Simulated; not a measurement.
# TiN/Be2C/Au: current against voltage, part 2 of 2

Wanted: I(V) for TiN/Be2C/Au. The lower electrode is TiN rock salt(111), the upper one Au fcc(111); the barrier is Be2C fluorite(111) (whole trilayers). In the first transport cell, after relaxation, the nearest pair of electrode and barrier is Ti–Be at 2.49 Å, at a slant, at the lower face and Au–Be at 2.46 Å, along the normal, at the upper one. All share a net of side 3.062 Å, which strains the lower electrode by +1.9 %, the upper one by +4.1 % and the barrier by +0.0 %, against typed lattice constants near PBE's. The first steps treat the bulk electrodes alone.

PBE DFT, plane waves, PAW files (the session's first sound run).

So far. Step 3 (Relaxing the interfaces): The largest force component on a free atom ends at 0.0029 eV/Å. The work functions of the outer faces are 6.41 and 5.18 eV. Step 4 (Current against voltage): All 5 points reached self-consistency. On every other mesh point the currents change by up to 10 %. The leads' potential repeats within 56 meV, on the large side, so longer leads could move the currents.

## 5. Transmission over a wide range of energy

This step: PBE DFT, plane waves, PAW files; ballistic transmission by layer matching between semi-infinite leads.

System of this step: TiN/Be2C/Au. The cell holds 35 atoms: 8 Ti, 7 N, 8 Be, 4 C and 8 Au. Its edges and angles: a = 3.062 Å, b = 3.062 Å, c = 59.726 Å, α = 90.0°, β = 90.0°, γ = 120.0°. Regions: left electrode, 15 atoms (8 Ti and 7 N); barrier, 12 atoms (8 Be and 4 C); right electrode, 8 atoms (8 Au). Vacuum lies along c.

The relaxed core is set between ideal electrode layers (this cell holds 12 atomic planes between the electrodes; where that differs from the relaxed slab, whole periods were copied in or cut out without a new relaxation), which the solver continues as semi-infinite leads. A wide energy window on a coarse mesh (12×12) shows where the Fermi level lies against the barrier's bands; the projected density of states shows how far the metals' states reach in.

Contents of input.yaml:

```yaml
crystal:
  lattice:
    - [3.062, 0.0, 0.0]
    - [-1.531, 2.6517697864, 0.0]
    - [0.0, 0.0, 59.7264043023]
  atoms:
    - { symbol: Ti, position: [0.33333333, 0.66666667, 0.1172010953] }
    - { symbol: "N", position: [0.66666667, 0.33333333, 0.1374642461] }
    - { symbol: Ti, position: [0.0, 0.0, 0.1577273969] }
    - { symbol: "N", position: [0.33333333, 0.66666667, 0.1779905477] }
    - { symbol: Ti, position: [0.66666667, 0.33333333, 0.1982536984] }
    - { symbol: "N", position: [0.0, 0.0, 0.2185168492] }
    - { symbol: Ti, position: [0.33333333, 0.66666667, 0.23878] }
    - { symbol: "N", position: [0.66666667, 0.33333333, 0.2590431508] }
    - { symbol: Ti, position: [0.0, 0.0, 0.2793063016] }
    - { symbol: "N", position: [0.33333333, 0.66666667, 0.2995694524] }
    - { symbol: Ti, position: [0.66666667, 0.33333333, 0.3198326032] }
    - { symbol: "N", position: [0.0, 0.0, 0.340095754] }
    - { symbol: Ti, position: [0.33333333, 0.66666667, 0.3603589048] }
    - { symbol: "N", position: [0.66666667, 0.33333333, 0.3806220556] }
    - { symbol: Ti, position: [0.0, 0.0, 0.397986615] }
    - { symbol: Be, position: [0.33333333, 0.66666667, 0.4272960474] }
    - { symbol: C, position: [0.66666667, 0.33333333, 0.4340428043] }
    - { symbol: Be, position: [0.0, 0.0, 0.446710536] }
    - { symbol: Be, position: [0.66666667, 0.33333333, 0.4688539144] }
    - { symbol: C, position: [0.0, 0.0, 0.4771913072] }
    - { symbol: Be, position: [0.33333333, 0.66666667, 0.4893737843] }
    - { symbol: Be, position: [0.0, 0.0, 0.5119721959] }
    - { symbol: C, position: [0.33333333, 0.66666667, 0.5203095887] }
    - { symbol: Be, position: [0.66666667, 0.33333333, 0.5324920659] }
    - { symbol: Be, position: [0.33333333, 0.66666667, 0.5550904775] }
    - { symbol: C, position: [0.66666667, 0.33333333, 0.5630657802] }
    - { symbol: Be, position: [0.0, 0.0, 0.574580416] }
    - { symbol: Au, position: [0.0, 0.0, 0.6157829348] }
    - { symbol: Au, position: [0.33333333, 0.66666667, 0.6551767217] }
    - { symbol: Au, position: [0.66666667, 0.33333333, 0.6931137522] }
    - { symbol: Au, position: [0.0, 0.0, 0.7310507827] }
    - { symbol: Au, position: [0.33333333, 0.66666667, 0.7689878132] }
    - { symbol: Au, position: [0.66666667, 0.33333333, 0.8069248437] }
    - { symbol: Au, position: [0.0, 0.0, 0.8448618742] }
    - { symbol: Au, position: [0.33333333, 0.66666667, 0.8827989047] }
kpoints:
  mp_grid: { grid: [12, 12, 1] }
scf:
  occupations: { method: fermi_dirac, width: 0.1 }
  max_iter: 150
hamiltonian:
  xc: pbe
output:
  transmission:
    kmesh: [12, 12]
    e_range: [-2.5, 2.5]
    de: 0.1
    leads: [[6, 8], [31, 32]]
  dos: { projected: true, e_range: [-6, 5], de: 0.05 }
  write_potential: true
  write_density: true
  volumetric_format: npy
```

Run with:

```console
$ dft run input.yaml --threads 4 --pin off --max-ram 16384MiB --backend cpu --events-out ev --progress --plain --runs-dir out
```

The job ended after 3.1 min (4 threads of Arm Neoverse V1, shared host; peak memory 3.3 GiB).

This run has no spin polarisation although its electron count is odd.

Numbers from this step:

| Item | Value |
| --- | --- |
| free energy | -129649.6464 eV |
| Fermi energy | 11.46 eV |
| level to which the leads are filled | 0 eV from the Fermi level |
| transmission at the Fermi level (a spin, zone mean) | 0.04010 |
| channels of the lower lead | 1.375 |
| channels of the upper lead | 0.8611 |
| potential step in the lower lead | 33.5 meV |
| potential step in the upper lead | 24.8 meV |

One spin. Transmission, zone mean against energy, zero at the Fermi level:

```csv
energy (eV),"transmission, zone mean"
-2.50,0.0181
-2.40,0.0126
-2.20,0.00370
-2.10,0.00285
-2.00,0.00484
-1.80,0.00964
-1.70,0.0292
-1.60,0.0108
-1.40,0.0118
-1.30,0.0200
-1.10,0.0347
-1.00,0.0348
-0.90,0.0327
-0.70,0.0514
-0.60,0.0533
-0.50,0.0566
-0.30,0.0614
-0.20,0.0572
-0.10,0.0486
0.00,0.0401
0.10,0.0176
0.20,0.0330
0.30,0.0161
0.50,0.0160
0.60,0.0163
0.70,0.0161
0.90,0.0233
1.00,0.0309
1.10,0.0450
1.30,0.0272
1.40,0.0557
1.60,0.0171
1.70,0.0208
1.80,0.0247
2.00,0.0273
2.10,0.0341
2.20,0.0334
2.40,0.0111
2.50,0.0143
```

One spin. Table of open channels, zone mean by energy, zero at the Fermi level:

| energy (eV) | lower lead | upper lead |
| --- | --- | --- |
| -2.50 | 0.167 | 1.83 |
| -2.30 | 0.167 | 2.04 |
| -2.00 | 0.278 | 2.25 |
| -1.80 | 0.312 | 1.56 |
| -1.50 | 0.396 | 0.694 |
| -1.30 | 0.562 | 0.632 |
| -1.10 | 0.729 | 0.632 |
| -0.80 | 0.854 | 0.694 |
| -0.60 | 0.951 | 0.861 |
| -0.40 | 1.24 | 0.861 |
| -0.10 | 1.38 | 0.861 |
| 0.00 | 1.38 | 0.861 |
| 0.10 | 1.42 | 0.861 |
| 0.40 | 1.71 | 0.938 |
| 0.60 | 1.76 | 0.938 |
| 0.80 | 2.01 | 1.02 |
| 1.10 | 1.76 | 0.938 |
| 1.30 | 2.26 | 0.917 |
| 1.50 | 2.45 | 0.917 |
| 1.80 | 2.06 | 0.958 |
| 2.00 | 2.23 | 1 |
| 2.30 | 1.46 | 0.875 |
| 2.50 | 0.868 | 1.06 |

Transmission over k1 and k2. At 0.0000 eV from the Fermi level.

Values, 12 rows by 12 columns:
```
0.008 0.026 0.014 0.004 0.004 0.014 0.026 0.008 0.000 0.000 0.000 0.000
0.000 0.014 0.027 0.022 0.022 0.022 0.027 0.014 0.000 0.000 0.000 0.000
0.003 0.004 0.022 0.076 0.179 0.179 0.076 0.022 0.004 0.003 0.000 0.000
0.000 0.004 0.022 0.179 0.206 0.009 0.206 0.179 0.022 0.004 0.000 0.000
0.008 0.014 0.022 0.179 0.009 0.128 0.128 0.009 0.179 0.022 0.014 0.008
0.008 0.026 0.027 0.076 0.206 0.128 0.030 0.128 0.206 0.076 0.027 0.026
0.008 0.008 0.014 0.022 0.179 0.009 0.128 0.128 0.009 0.179 0.022 0.014
0.000 0.000 0.000 0.004 0.022 0.179 0.206 0.009 0.206 0.179 0.022 0.004
0.003 0.000 0.000 0.003 0.004 0.022 0.076 0.179 0.179 0.076 0.022 0.004
0.000 0.000 0.000 0.000 0.000 0.014 0.027 0.022 0.022 0.022 0.027 0.014
0.008 0.000 0.000 0.000 0.000 0.008 0.026 0.014 0.004 0.004 0.014 0.026
0.008 0.008 0.000 0.003 0.000 0.008 0.008 0.008 0.000 0.003 0.000 0.008
```
Columns: k1 (b1) from -0.5 to 0.417; rows upwards: k2 (b2) from -0.5 to 0.417.

Open channels of the lower lead over k1 and k2. At 0.0000 eV from the Fermi level.

Values, 12 rows by 12 columns:
```
1.00 1.00 1.00 2.00 2.00 1.00 1.00 1.00 1.00 1.00 1.00 1.00
1.00 1.00 1.00 1.00 2.00 1.00 1.00 1.00 1.00 1.00 0.00 1.00
2.00 2.00 1.00 1.00 2.00 2.00 1.00 1.00 2.00 2.00 1.00 1.00
1.00 2.00 2.00 2.00 2.00 1.00 2.00 2.00 2.00 2.00 1.00 1.00
1.00 1.00 1.00 2.00 1.00 3.00 3.00 1.00 2.00 1.00 1.00 1.00
1.00 1.00 1.00 1.00 2.00 3.00 3.00 3.00 2.00 1.00 1.00 1.00
1.00 1.00 1.00 1.00 2.00 1.00 3.00 3.00 1.00 2.00 1.00 1.00
1.00 1.00 1.00 2.00 2.00 2.00 2.00 1.00 2.00 2.00 2.00 2.00
2.00 1.00 1.00 2.00 2.00 1.00 1.00 2.00 2.00 1.00 1.00 2.00
1.00 1.00 0.00 1.00 1.00 1.00 1.00 1.00 2.00 1.00 1.00 1.00
1.00 1.00 1.00 1.00 1.00 1.00 1.00 1.00 2.00 2.00 1.00 1.00
1.00 1.00 1.00 2.00 1.00 1.00 1.00 1.00 1.00 2.00 1.00 1.00
```
Columns: k1 (b1) from -0.5 to 0.417; rows upwards: k2 (b2) from -0.5 to 0.417.

Open channels of the upper lead over k1 and k2. At 0.0000 eV from the Fermi level.

Ten even steps from '_' (0.00) to '@' (1.00):
```
@@@@@@@@@@@@@@@@________
@@@@@@@@@@@@@@@@@@______
@@@@@@@@@@@@@@@@@@@@____
@@@@@@@@@@@@@@@@@@@@@@__
@@@@@@@@@@@@@@@@@@@@@@@@
@@@@@@@@@@@@@@@@@@@@@@@@
@@@@@@@@@@@@@@@@@@@@@@@@
@@__@@@@@@@@@@@@@@@@@@@@
@@____@@@@@@@@@@@@@@@@@@
@@______@@@@@@@@@@@@@@@@
@@________@@@@@@@@@@@@@@
@@@@@@@@@@@@@@@@@@@@@@@@
```
Columns: k1 (b1) from -0.5 to 0.417; rows upwards: k2 (b2) from -0.5 to 0.417.

Projected DOS an atom over height of the atomic layer and energy from the Fermi level. Layers: Ti N Ti N Ti N Ti N Ti N Ti N Ti N Ti BeC Be Be C Be Be C Be Be C Be Au Au Au Au Au Au Au Au; projections on atoms miss part of the total, and the computed bands can run out at the top of the range; a column is the mean of 3 neighbouring layers, the last of those left over.

Ten even steps from '0' (0.01 states/eV) to '9' (3.89 states/eV), each cell a mean:
```
212130000000
536350000000
524240000000
313220000000
212120000000
111110000000
201010000000
201010000000
100000000000
100000000000
000000000111
000010002567
000000002667
000000002557
000000003556
010100003559
111100003557
121210013654
332310002664
243330002444
121220002442
111110001551
```
Columns: height of the atomic layer (Å) from 8.21 to 52.7 (not evenly spaced); rows upwards: energy from the Fermi level (eV) from -6 to 2.65.

At the Fermi level the transmission is 0.040, as a zone mean for one spin on this coarse mesh. At the Fermi level the layers of this cell's barrier hold from 6.7e-4 to 0.10 states an eV and atom. In the worse lead the potential repeats within 34 meV, which the program flags as too much for a lead, so G carries that doubt.

## 6. The same cell, other settings

This step: PBE DFT, plane waves, PAW files; current against voltage, self-consistent between two reservoirs; changed: output.current_voltage.leads = [[0, 2]].

System of this step: TiN/Be2C/Au. The cell holds 39 atoms: 9 Ti, 8 N, 8 Be, 4 C and 10 Au. Its edges and angles: a = 3.062 Å, b = 3.062 Å, c = 66.679 Å, α = 90.0°, β = 90.0°, γ = 120.0°. Regions: left electrode, 17 atoms (9 Ti and 8 N); barrier, 12 atoms (8 Be and 4 C); right electrode, 10 atoms (10 Au). Vacuum lies along c.

The setting was drawn as a possible misstep, on purpose. Where the input is shown as a difference, that is against the step before, not the twin.

Contents of input.yaml:

```yaml
crystal:
  lattice:
    - [3.062, 0.0, 0.0]
    - [-1.531, 2.6517697864, 0.0]
    - [0.0, 0.0, 66.6785794198]
  atoms:
    - { symbol: Ti, position: [0.66666667, 0.33333333, 0.1049812408] }
    - { symbol: "N", position: [0.0, 0.0, 0.1231316745] }
    - { symbol: Ti, position: [0.33333333, 0.66666667, 0.1412821082] }
    - { symbol: "N", position: [0.66666667, 0.33333333, 0.159432542] }
    - { symbol: Ti, position: [0.0, 0.0, 0.1775829757] }
    - { symbol: "N", position: [0.33333333, 0.66666667, 0.1957334094] }
    - { symbol: Ti, position: [0.66666667, 0.33333333, 0.2138838431] }
    - { symbol: "N", position: [0.0, 0.0, 0.2320342769] }
    - { symbol: Ti, position: [0.33333333, 0.66666667, 0.2501847106] }
    - { symbol: "N", position: [0.66666667, 0.33333333, 0.2683351443] }
    - { symbol: Ti, position: [0.0, 0.0, 0.2864855781] }
    - { symbol: "N", position: [0.33333333, 0.66666667, 0.3046360118] }
    - { symbol: Ti, position: [0.66666667, 0.33333333, 0.3227864455] }
    - { symbol: "N", position: [0.0, 0.0, 0.3409368793] }
    - { symbol: Ti, position: [0.33333333, 0.66666667, 0.359087313] }
    - { symbol: "N", position: [0.66666667, 0.33333333, 0.3772377467] }
    - { symbol: Ti, position: [0.0, 0.0, 0.3927918078] }
    - { symbol: Be, position: [0.33333333, 0.66666667, 0.4190453216] }
    - { symbol: C, position: [0.66666667, 0.33333333, 0.4250886346] }
    - { symbol: Be, position: [0.0, 0.0, 0.4364355781] }
    - { symbol: Be, position: [0.66666667, 0.33333333, 0.4562701993] }
    - { symbol: C, position: [0.0, 0.0, 0.4637383022] }
    - { symbol: Be, position: [0.33333333, 0.66666667, 0.4746505856] }
    - { symbol: Be, position: [0.0, 0.0, 0.4948927966] }
    - { symbol: C, position: [0.33333333, 0.66666667, 0.5023608995] }
    - { symbol: Be, position: [0.66666667, 0.33333333, 0.5132731829] }
    - { symbol: Be, position: [0.33333333, 0.66666667, 0.5335153938] }
    - { symbol: C, position: [0.66666667, 0.33333333, 0.5406591596] }
    - { symbol: Be, position: [0.0, 0.0, 0.5509732334] }
    - { symbol: Au, position: [0.0, 0.0, 0.587879813] }
    - { symbol: Au, position: [0.33333333, 0.66666667, 0.6231662463] }
    - { symbol: Au, position: [0.66666667, 0.33333333, 0.6571478104] }
    - { symbol: Au, position: [0.0, 0.0, 0.6911293745] }
    - { symbol: Au, position: [0.33333333, 0.66666667, 0.7251109386] }
    - { symbol: Au, position: [0.66666667, 0.33333333, 0.7590925028] }
    - { symbol: Au, position: [0.0, 0.0, 0.7930740669] }
    - { symbol: Au, position: [0.33333333, 0.66666667, 0.827055631] }
    - { symbol: Au, position: [0.66666667, 0.33333333, 0.8610371951] }
    - { symbol: Au, position: [0.0, 0.0, 0.8950187592] }
kpoints:
  mp_grid: { grid: [12, 12, 1] }
scf:
  occupations: { method: fermi_dirac, width: 0.1 }
  max_iter: 150
hamiltonian:
  xc: pbe
output:
  current_voltage:
    bias: [0.2, 0.3, -0.2, -0.3]
    kmesh: [24, 24]
    leads: [[0, 2]]
    electrode_ends: [16, 29]
  write_potential: true
  write_density: true
  volumetric_format: npy
```

Run time: 0.03 s. Hardware: 4 threads; peak memory 0.021 GiB.

The input was rejected at the start.

The program's message: “Error: YAML parse error: error: line 57 column 5: invalid length 1, expected an array of length 2”

The change that led to it: output.current_voltage.leads = [[0, 2]].

## 7. Results

```json
{
 "conductance at zero bias": "3.4e13 S/m²",
 "current density at -0.3 V": "-8.0e12 A/m²",
 "current density at -0.2 V": "-5.6e12 A/m²",
 "current density at +0.2 V": "7.9e12 A/m²",
 "current density at +0.3 V": "1.2e13 A/m²"
}
```

At 0.3 V the junction carries 1.2e13 A/m². Against the linear law (zero-bias conductance times bias) the currents are 0.79 (-0.3 V), 0.83 (-0.2 V), 1.2 (+0.2 V) and 1.2 (+0.3 V) times as large. A transmission of 0.040 across 13 Å is too high for tunnelling deep in a gap, so the spacer works as a low barrier at best. The forward current is 1.4 times the reverse one at ±0.2 V and 1.5 times the reverse one at ±0.3 V. On every other mesh point the current differs by up to 9.6 %, and the leads' misfit reaches 56 meV; ratios near 1 within such errors aren't resolved. Between 96 and 97 % of the bias drops across the junction. No spin-orbit coupling, phonons, disorder or image charges enter; the interfaces are ordered, one cell wide and lattice-matched by strain. Semilocal gaps are too small, which can bring a band edge of the barrier nearer to the Fermi level than it is.

[Logs are printed without paths, hosts, clocks, repeated set-up lines and the standing remarks that a program may print on its own settings, such as how far it seeks lower states.]

[Hosts, paths, dates, database ids (printed as entryN), source tags and the programs' standing remarks are cut or masked in the printed files.]
